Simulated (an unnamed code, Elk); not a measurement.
**BiP (model structure): optical spectrum from first principles**

Aim: the dielectric function of BiP (model structure), and the optical constants that follow from it. The structure is a model built here, which may or may not match a known phase. It was built so: All As replaced by P and Sb replaced by Bi in the R-3m structure of SbAs. The cell is first relaxed with the unnamed code.

Main program and level: Elk 11.2.3 (patched build); DFT, PBE, all-electron APW+lo, Dirac cores, scalar-relativistic bands, independent-particle optical response without local fields.

### Step 1. Starting point

Symmetry: R-3m, No. 166, trigonal system. Conventional cell: a = 3.983 Å, b = 3.983 Å, c = 10.724 Å, α = 90.00°, β = 90.00°, γ = 120.00°. Nearest to Bi lie 6 P at 2.91 Å. Nearest to P lie 6 Bi at 2.91 Å. All As replaced by P and Sb replaced by Bi in the R-3m structure of SbAs. Farther neighbours are not listed.

### Step 2. Relaxation

Spectra hang on bond lengths, so the cell is first brought to its minimum.

This step: DFT, PBE, plane-wave PAW, default files, scalar-relativistic, relaxation (unnamed code).

The input, input.yaml:

```yaml
crystal:
  lattice:
    - [1.991686339, 1.1499006423, 3.5745298405]
    - [-1.991686339, 1.1499006423, 3.5745298405]
    - [0.0, -2.2998012895, 3.5745298389]
  atoms:
    - { symbol: Bi, position: [0.5, 0.5, 0.5] }
    - { symbol: P, position: [0.0, 0.0, 0.0] }
kpoints:
  mp_grid: { grid: [7, 7, 7] }
scf:
  occupations: { method: fermi_dirac, width: 0.05 }
hamiltonian:
  xc: pbe
output:
  forces: true
  stress: true
relax:
  f_tol: 0.02
  max_steps: 50
  cell: {}
```

The run is started by

```sh
dft run input.yaml --threads 2 --pin off --max-ram 5120MiB --backend cpu --events-out ev --progress --plain --runs-dir out
```

Numbers of over 12 decimals in the logs are rounded to 6 here.

The log of the run:

```text
Engine: dft, x86_64-unknown-linux-gnu
Pseudopotentials: kind: paw
Pseudopotential: Bi, paw, valence charge 15, recommended cutoff 420 eV (normal), Bi.paw
Pseudopotential: P, paw, valence charge 5, recommended cutoff 420 eV (normal), P.paw
Functional definition: PBE
  parameter kappa = 0.804
  parameter beta = 0.066725
  exchange = pbe_x(kappa = kappa, mu = beta*pi^2/3)
  correlation = pbe_c(beta = beta)
Crystal: 2 atoms, lattice volume = 49.119 Å³
Basis set: ecut = 420 eV, 953 PW (Γ), exchange–correlation on 60×60×60 points (8 copies of the dense FFT grid, shifted against one another)
Bands: 14, of which v1, the nominal top of the filled ones, is band 10 counted from 1 (9 counted from 0)
Symmetry: 12 space group operations
Space group: R-3m (ITA 166), of the structure as read, at distance tolerance 3.7e-5 Å
k-points: 44 of 343
Non-local potential: Bi, projectors of the file, l = 0: 2, l = 1: 2, l = 2: 2, l = 3: 2
Non-local potential: P, projectors of the file, l = 0: 2, l = 1: 2, l = 2: 2
PAW form: soft (Blöchl's): semilocal exchange-correlation on the pseudo side does not see the compensation charge
PAW one-centre angular grid: Bi, 590 points (default); XC on 64 Gauss nodes
PAW one-centre angular grid: P, 110 points (default); XC on 64 Gauss nodes
Initial density: superposition of atomic densities (neutral atoms: chi_scale 0, normalization atom), corrected by the library's trained network
Initial wavefunctions: pseudopotential atomic-orbital guess
Functional: x = pbe(κ = 0.804, μ = 0.219515), c = pbe(β = 0.066725)
SCF iter   1: F=—  HF=-13151.971240 eV  |F-HF|=—  |Δ(HF+E_count)|=         —  Δρ=1.46e-3  dr2=1.33e-3  ethr=1.77e-3  ⟨swp⟩=6.5  Hψ=3668  notcnv=0
preconditioner: auto → Kerker (q_TF=auto, 2.349 Å⁻¹)  [metal: Δε(μ)=0.083 eV  Ē_g=18.144 eV  σ=0.050 eV  W_gap=0.39  n_scr=14 (ndim 8)  ℏωp=23.7 eV  f_vac=0.000  D(μ)=0.67/eV (n_scr^D=0)]
SCF iter   2: F=—  HF=-13151.969406 eV  |F-HF|=—  |Δ(HF+E_count)|=   1.83e-3  Δρ=4.64e-4  dr2=1.13e-4  ethr=6.67e-6  ⟨swp⟩=2.7  Hψ=1560  notcnv=0
SCF iter   3: F=—  HF=-13151.969426 eV  |F-HF|=—  |Δ(HF+E_count)|=   1.96e-5  Δρ=1.72e-4  dr2=1.15e-5  ethr=5.66e-7  ⟨swp⟩=2.2  Hψ=789  notcnv=0
SCF iter   4: F=—  HF=-13151.969444 eV  |F-HF|=—  |Δ(HF+E_count)|=   1.89e-5  Δρ=5.06e-5  dr2=1.23e-6  ethr=5.75e-8  ⟨swp⟩=2.7  Hψ=869  notcnv=0
iter 5 did not close the SCF: its close was put off for the readings that it lacked (scf_convergence_deferred on its scf_iter line)
SCF iter   5: F=-13151.969445 eV  HF=-13151.969445 eV  |F-HF|=4.59e-8  |Δ(HF+E_count)|=   7.98e-7  Δρ=1.26e-5  dr2=8.95e-8  ethr=6.14e-9  ⟨swp⟩=2.8  Hψ=1066  notcnv=0
SCF iter   6: F=-13151.969445 eV  HF=-13151.969445 eV  |F-HF|=2.86e-9  |Δ(HF+E_count)|=   6.12e-8  Δρ=2.59e-6  dr2=3.69e-9  ethr=4.48e-10  ⟨swp⟩=3.8  Hψ=2509  notcnv=0
SCF 1 converged in 6 iterations: F = -13151.969445 eV  dr2 = 3.69e-9
  greatest PAW one-centre occupation: 0.989 electrons in one spin orbital (limit 2), on the Bi atom at site 0 (counted from 0), in its partial waves of l = 2
relax step   1: F+E_penalty+E_count = -13151.96944535 eV  Δ(F+E_penalty+E_count) = +0.000e0 eV  max|allowed force component| = 1.052e-30 eV/Å  Δτ_max = 0.0000 Å  P = +0.998 GPa  Ω = 49.119 Å³  (6 SCF iters, dr2 threshold 1.00e-7 eV, accepted)
Crystal: 2 atoms, lattice volume = 50.535 Å³
Basis set: ecut = 420 eV, 959 PW (Γ), exchange–correlation on 60×60×60 points (8 copies of the dense FFT grid, shifted against one another)
Initial density: handed on by an earlier stage of this run
Initial wavefunctions: those handed on with the density
iter 1 solved again at ethr=2.23e-5 eV; its pass at ethr=3.10e-3 eV (dr2=4.45e-3 eV) is discarded
SCF iter   1: F=—  HF=-13152.029182 eV  |F-HF|=—  |Δ(HF+E_count)|=         —  Δρ=2.48e-3  dr2=4.57e-3  ethr=2.23e-5  ⟨swp⟩=2.3  Hψ=5175  notcnv=0
preconditioner: auto → none  [insulator: Δε(μ)=0.550 eV  Ē_g=18.064 eV  σ=0.050 eV  W_gap=0.99  n_scr=14 (ndim 8)  ℏωp=23.4 eV  f_vac=0.000  D(μ)=0.01/eV (n_scr^D=0)  ε∞_Penn≈2.7]
SCF iter   2: F=—  HF=-13152.028222 eV  |F-HF|=—  |Δ(HF+E_count)|=   9.60e-4  Δρ=9.67e-4  dr2=4.98e-4  ethr=2.23e-5  ⟨swp⟩=2.1  Hψ=800  notcnv=0
SCF iter   3: F=—  HF=-13152.028262 eV  |F-HF|=—  |Δ(HF+E_count)|=   4.00e-5  Δρ=2.37e-4  dr2=2.13e-5  ethr=2.49e-6  ⟨swp⟩=2.6  Hψ=838  notcnv=0
SCF iter   4: F=—  HF=-13152.028269 eV  |F-HF|=—  |Δ(HF+E_count)|=   6.83e-6  Δρ=1.73e-5  dr2=9.07e-8  ethr=1.07e-7  ⟨swp⟩=2.5  Hψ=909  notcnv=0
iter 5 did not close the SCF: its close was put off for the readings that it lacked (scf_convergence_deferred on its scf_iter line)
SCF iter   5: F=-13152.028269 eV  HF=-13152.028269 eV  |F-HF|=1.46e-9  |Δ(HF+E_count)|=   8.06e-8  Δρ=3.44e-6  dr2=5.10e-9  ethr=4.54e-10  ⟨swp⟩=2.1  Hψ=1093  notcnv=0
SCF iter   6: F=-13152.028269 eV  HF=-13152.028269 eV  |F-HF|=3.69e-10  |Δ(HF+E_count)|=   1.55e-9  Δρ=1.12e-6  dr2=3.00e-10  ethr=2.55e-11  ⟨swp⟩=2.4  Hψ=2105  notcnv=0
SCF 2 converged in 6 iterations: F = -13152.028269 eV  dr2 = 3.00e-10
relax step   2: F+E_penalty+E_count = -13152.02826897 eV  Δ(F+E_penalty+E_count) = -5.882e-2 eV  max|allowed force component| = 1.006e-28 eV/Å  Δτ_max = 0.0000 Å  P = -0.717 GPa  Ω = 50.535 Å³  energy of the carried Pulay correction = -2.832e-4 eV  (6 SCF iters, dr2 threshold 2.00e-7 eV, accepted)
Crystal: 2 atoms, lattice volume = 49.779 Å³
Basis set: ecut = 420 eV, 941 PW (Γ), exchange–correlation on 60×60×60 points (8 copies of the dense FFT grid, shifted against one another)
iter 1 solved again at ethr=1.44e-6 eV; its pass at ethr=3.10e-3 eV (dr2=2.88e-4 eV) is discarded
SCF iter   1: F=—  HF=-13152.029396 eV  |F-HF|=—  |Δ(HF+E_count)|=         —  Δρ=5.43e-4  dr2=2.81e-4  ethr=1.44e-6  ⟨swp⟩=2.8  Hψ=4893  notcnv=0
preconditioner: auto → none  [insulator: Δε(μ)=0.524 eV  Ē_g=18.128 eV  σ=0.050 eV  W_gap=0.99  n_scr=14 (ndim 8)  ℏωp=23.5 eV  f_vac=0.000  D(μ)=0.01/eV (n_scr^D=0)  ε∞_Penn≈2.7]
SCF iter   2: F=—  HF=-13152.029350 eV  |F-HF|=—  |Δ(HF+E_count)|=   4.61e-5  Δρ=2.57e-4  dr2=6.04e-5  ethr=1.41e-6  ⟨swp⟩=1.4  Hψ=662  notcnv=0
SCF iter   3: F=—  HF=-13152.029338 eV  |F-HF|=—  |Δ(HF+E_count)|=   1.17e-5  Δρ=5.42e-5  dr2=1.58e-6  ethr=3.02e-7  ⟨swp⟩=2.2  Hψ=804  notcnv=0
iter 4 did not close the SCF: its close was put off for the readings that it lacked (scf_convergence_deferred on its scf_iter line)
SCF iter   4: F=-13152.029338 eV  HF=-13152.029338 eV  |F-HF|=2.82e-8  |Δ(HF+E_count)|=   2.07e-7  Δρ=1.34e-5  dr2=1.23e-7  ethr=7.91e-9  ⟨swp⟩=2.1  Hψ=1084  notcnv=0
iter 5 did not close the SCF: its close was put off for the readings that it lacked (scf_convergence_deferred on its scf_iter line)
SCF iter   5: F=-13152.029338 eV  HF=-13152.029338 eV  |F-HF|=7.29e-9  |Δ(HF+E_count)|=   3.08e-8  Δρ=3.54e-6  dr2=3.18e-9  ethr=6.15e-10  ⟨swp⟩=3.0  Hψ=1088  notcnv=0
SCF iter   6: F=-13152.029338 eV  HF=-13152.029338 eV  |F-HF|=1.20e-10  |Δ(HF+E_count)|=   8.59e-9  Δρ=4.62e-7  dr2=4.74e-11  ethr=1.59e-11  ⟨swp⟩=2.0  Hψ=1987  notcnv=0
SCF 3 converged in 6 iterations: F = -13152.029338 eV  dr2 = 4.74e-11
relax step   3: F+E_penalty+E_count = -13152.02933764 eV  Δ(F+E_penalty+E_count) = -1.069e-3 eV  max|allowed force component| = 1.315e-31 eV/Å  Δτ_max = 0.0000 Å  P = +0.352 GPa  Ω = 49.779 Å³  energy of the carried Pulay correction = -1.333e-4 eV  (6 SCF iters, dr2 threshold 2.00e-7 eV, accepted)
[...]
relax step   4: F+E_penalty+E_count = -13152.02971054 eV  Δ(F+E_penalty+E_count) = -3.729e-4 eV  max|allowed force component| = 8.415e-30 eV/Å  Δτ_max = 0.0000 Å  P = +0.004 GPa  Ω = 50.019 Å³  energy of the carried Pulay correction = -1.812e-4 eV  (6 SCF iters, dr2 threshold 2.00e-7 eV, accepted)
Initial wavefunctions: pseudopotential atomic-orbital guess (no wavefunctions were taken with the density)
iter 1 solved again at ethr=5.34e-7 eV; its pass at ethr=3.10e-3 eV (dr2=1.07e-4 eV) is discarded
SCF iter   1: F=—  HF=-13152.029253 eV  |F-HF|=—  |Δ(HF+E_count)|=         —  Δρ=3.99e-4  dr2=2.08e-6  ethr=5.34e-7  ⟨swp⟩=4.4  Hψ=5702  notcnv=0
preconditioner: auto → none  [insulator: Δε(μ)=0.554 eV  Ē_g=18.110 eV  σ=0.050 eV  W_gap=0.99  n_scr=14 (ndim 8)  ℏωp=23.5 eV  f_vac=0.000  D(μ)=0.01/eV (n_scr^D=0)  ε∞_Penn≈2.7]
SCF iter   2: F=—  HF=-13152.029844 eV  |F-HF|=—  |Δ(HF+E_count)|=   5.91e-4  Δρ=1.99e-4  dr2=5.00e-7  ethr=1.04e-8  ⟨swp⟩=2.2  Hψ=924  notcnv=0
SCF iter   3: F=—  HF=-13152.030047 eV  |F-HF|=—  |Δ(HF+E_count)|=   2.03e-4  Δρ=7.41e-6  dr2=3.17e-9  ethr=2.50e-9  ⟨swp⟩=2.2  Hψ=833  notcnv=0
SCF iter   4: F=—  HF=-13152.030047 eV  |F-HF|=—  |Δ(HF+E_count)|=   2.56e-7  Δρ=4.92e-7  dr2=6.38e-11  ethr=1.59e-11  ⟨swp⟩=2.2  Hψ=1012  notcnv=0
iter 5 did not close the SCF: its close was put off for the readings that it lacked (scf_convergence_deferred on its scf_iter line)
SCF iter   5: F=-13152.030047 eV  HF=-13152.030047 eV  |F-HF|=1.82e-12  |Δ(HF+E_count)|=  2.51e-10  Δρ=1.28e-7  dr2=4.97e-12  ethr=1.00e-12  ⟨swp⟩=1.8  Hψ=826  notcnv=0
SCF iter   6: F=-13152.030047 eV  HF=-13152.030047 eV  |F-HF|=0.00e0  |Δ(HF+E_count)|=  7.28e-12  Δρ=1.55e-8  dr2=9.39e-14  ethr=1.00e-12  ⟨swp⟩=5.3  Hψ=2898  notcnv=0
SCF 5 converged in 6 iterations: F = -13152.030047 eV  dr2 = 9.39e-14
relax step   5: F+E_penalty+E_count = -13152.03004712 eV  Δ(F+E_penalty+E_count) = -3.366e-4 eV  max|allowed force component| = 1.696e-29 eV/Å  Δτ_max = 0.0000 Å  P = +0.008 GPa  Ω = 50.019 Å³  stress off target by 2.28e-2 GPa  SCF on the basis re-selected at this cell (its energy is not comparable with the rows above)  (6 SCF iters)
basis re-selected at this cell: Δ(F+E_penalty+E_count) = -3.366e-4 eV, ΔP = +0.005 GPa vs the last step (what re-selecting the basis moved, of the pressure what is left beyond the Pulay correction that the steps carried, after the strain that the cell walked since its last selection, with what the two solves' SCF thresholds leave and, on support functions, any second-order correction that the steps lacked; it is no m [...]
SCF converged after 6 iterations
Free energy (F): -13152.030047 eV
Harris-Foulkes:  -13152.030047 eV  (|F-HF|=0.00e0)
Internal energy: -13152.029803 eV  (E = F + TS)
E sigma→0 (E₀):  -13152.029925 eV
Entropy (-TS):   -0.000244 eV (-0.122 meV/atom)
Fermi energy:    10.015219 eV
--- Per-component energies (eV) ---
  E_band       = -88.491240
  E_kinetic    = 369.940673
  E_local      = -1564.991355  (includes V_loc(G=0)·N_el)
  E_nonlocal   = 595.444052
  E_hartree    = 504.732168
  E_xc         = -212.444362
  E_vxc        = -204.513930  (∫ρ·V_xc dr)
  E_paw        = -11232.505469  (= ΣΔE_a)
  E_vpaw       = -293.834595  (= ΣTr[D̂ρ^β])
  E_aug_tail   = -0.000428  (compensation charges beyond the density's cutoff)
  E_ewald      = -1612.205082
  E_smearing   = -0.000244  (= −TS)
  E_closure    = -0.000000  (closes the sum)
  Σ components = -13152.030047   (vs F -13152.030047, Δ=0.00e0)
--- Forces (eV/Å), atoms counted from 1 ---
  atom   1  Bi     0.00000000     0.00000000     0.00000000
  atom   2  P     -0.00000000     0.00000000    -0.00000000
  max |Σ_I F_I| component: 3.34e-29 eV/Å
--- Stress (GPa, compression-positive) ---
        0.022832       0.000000      -0.000000
        0.000000       0.022832       0.000000
       -0.000000       0.000000      -0.020536
  P = ⅓ Tr σ = 0.0084 GPa (0.084 kbar)
--- Relaxed structure (4 steps of the walk, 4 accepted, 1 SCFs on fresh bases) ---
  F+E_penalty+E_count = -13152.03004712 eV   max|allowed force component| = 1.696e-29 eV/Å   (the final SCF, on the basis selected at the relaxed cell)
  cell:  # Å, volume = 50.0191 Å³
    - [2.067440, 1.193637, 3.378153]
    - [-2.067440, 1.193637, 3.378153]
    - [0, -2.387274, 3.378153]
  atoms:
    - { symbol: Bi, position: [0.500000, 0.500000, 0.5] }
    - { symbol: P, position: [0, 0, 0] }
```

Wall time 3.6 s (2 threads of Intel Xeon Platinum 8375C at 2.90GHz (Ice Lake), shared host); peak memory 0.41 GiB.

The steps of the relaxation:

```
step  energy less that of the first step (eV)  largest force component (eV/Å)  pressure (GPa)  volume (Å³)
   1                                   0.0000                          0.0000            1.00        49.12
   2                                  -0.0588                          0.0000           -0.72        50.54
   3                                  -0.0599                          0.0000            0.35        49.78
   4                                  -0.0603                          0.0000            0.00        50.02
  5*                                  -0.0606                          0.0000            0.01        50.02
```

Relaxation steps marked * repeat the geometry before them on a plane-wave basis chosen anew for their cell, so energy and pressure can jump there.

Forces are held to the 12 operations that the run works with; a distortion that breaks them can't arise in this run.

```
     cell as run  before  after  change
           a (Å)   4.250  4.137  -2.7 %
           b (Å)   4.250  4.137  -2.7 %
           c (Å)   4.250  4.137  -2.7 %
           α (°)   55.88  59.97  +7.3 %
           β (°)   55.88  59.97  +7.3 %
           γ (°)   55.88  59.97  +7.3 %
volume (Å³/atom)   24.56  25.01  +1.8 %
```

Final coordinates:

```cif
data_structure
_symmetry_space_group_name_H-M 'P 1'
_symmetry_Int_Tables_number 1
_cell_length_a 4.1365
_cell_length_b 4.1365
_cell_length_c 4.1365
_cell_angle_alpha 59.973
_cell_angle_beta 59.973
_cell_angle_gamma 59.973
_cell_volume 50.02
loop_
_atom_site_label
_atom_site_type_symbol
_atom_site_fract_x
_atom_site_fract_y
_atom_site_fract_z
_atom_site_occupancy
Bi1 Bi 0.50000 0.50000 0.50000 1
P2 P 0.00000 0.00000 0.00000 1
```

The relaxation ends with a pressure of 0.01 GPa.

(Continued in part 2 of 3.)

[Machine, clock and banner lines and Python warnings are left out of the logs.]

[Logs are printed without paths, hosts, clocks, repeated set-up lines and the standing remarks that a program may print on its own settings, such as how far it seeks lower states.]

[Hosts, paths, dates, database ids (printed as entryN), source tags and the programs' standing remarks are cut or masked in the printed files.]
